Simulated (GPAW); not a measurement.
Entries from a set of simulations; values are calculated unless marked as measured.

A Ga chain with a Sn atom on top of one atom: transmission at several levels. The cell holds 12 atoms: 11 Ga and 1 Sn. Its edges and angles: a = 9.000 Å, b = 9.000 Å, c = 28.050 Å, α = 90.0°, β = 90.0°, γ = 90.0°. Regions: left lead, 5 atoms (5 Ga); channel, 2 atoms (1 Ga and 1 Sn); right lead, 5 atoms (5 Ga). Vacuum lies along a and b. The structure is stacked along c, and the current runs across the ab planes. The calculation used GPAW LCAO, PAW setups; Landauer transmission from Green's functions with principal layers (ASE), zero bias (and 1 further level or step) in GPAW 26.7.0, with DZP basis, PBE, grid spacing 0.2 Å, smearing width 0.1 eV, energies (-3, 3, 0.075) eV, broadening 0.0001 eV, 1×1×3 SCF mesh, 15 k-points along the leads, period 7.65 Å, temperature 300 K, bias (0.1, 0.2, 0.5, 1, 1.5, 2) V in one of its runs. The conductance is 2.27 G₀ and the transmission at the Fermi level, mean of the spins is 2.28. The thermopower is about 0 (under 1.5 μV/K). It took 6 runs, 5 min in all on 1 thread of Arm Neoverse V1, shared host (the runs of this entry). In the dzp basis the junction conducts 2.27 G₀ at 300 K, with T = 2.28 a spin at the Fermi level; the sz basis reaches that conductance within 10 %. At the Fermi level the three most open eigenchannels pass 1.00, 0.81 and 0.47. The geometry was built from estimated bond lengths and not relaxed, so the numbers describe this model structure. The run had no spin polarisation, so a magnetic state, which chains and small molecules with open shells often have, wasn't tested. Spin-orbit coupling is left out, which matters for the heavy atoms here. The currents use the zero-bias T(E) throughout, which holds only while the bias is small against the distance to the nearest feature.

The basis that the transmission of a Bi chain with a Pt atom bridging one bond needs. The cell holds 9 atoms: 8 Bi and 1 Pt. Its edges and angles: a = 9.000 Å, b = 9.000 Å, c = 23.400 Å, α = 90.0°, β = 90.0°, γ = 90.0°. Regions: left lead, 4 atoms (4 Bi); channel, 1 atom (1 Pt); right lead, 4 atoms (4 Bi). Vacuum lies along a and b. The structure is stacked along c, and the current runs across the ab planes. The calculation used GPAW LCAO, PAW setups; Landauer transmission from Green's functions with principal layers (ASE), zero bias (and 1 further level or step) in GPAW 26.7.0, with DZP basis, PBE, grid spacing 0.2 Å, smearing width 0.1 eV, energies (-3, 3, 0.075) eV, broadening 0.0001 eV, 1×1×3 SCF mesh, 19 k-points along the leads, period 5.8 Å, temperature 300 K, bias (0.1, 0.2, 0.5, 1, 1.5, 2) V in one of its runs. The conductance is 2.20 G₀ and the transmission at the Fermi level, mean of the spins is 2.20. The thermopower is -2.15 μV/K. It took 6 runs, 2.6 min in all on 1 thread of Arm Neoverse V1, shared host (the runs of this entry). In the dzp basis the junction conducts 2.20 G₀ at 300 K, with T = 2.20 a spin at the Fermi level; the sz basis reaches that conductance within 10 %. At the Fermi level the three most open eigenchannels pass 0.89, 0.86 and 0.45. The geometry was built from estimated bond lengths and not relaxed, so the numbers describe this model structure. The run had no spin polarisation, so a magnetic state, which chains and small molecules with open shells often have, wasn't tested. Spin-orbit coupling is left out, which matters for the heavy atoms here. The currents use the zero-bias T(E) throughout, which holds only while the bias is small against the distance to the nearest feature.

[Hosts, paths, dates, database ids (printed as entryN), source tags and the programs' standing remarks are cut or masked in the printed files.]
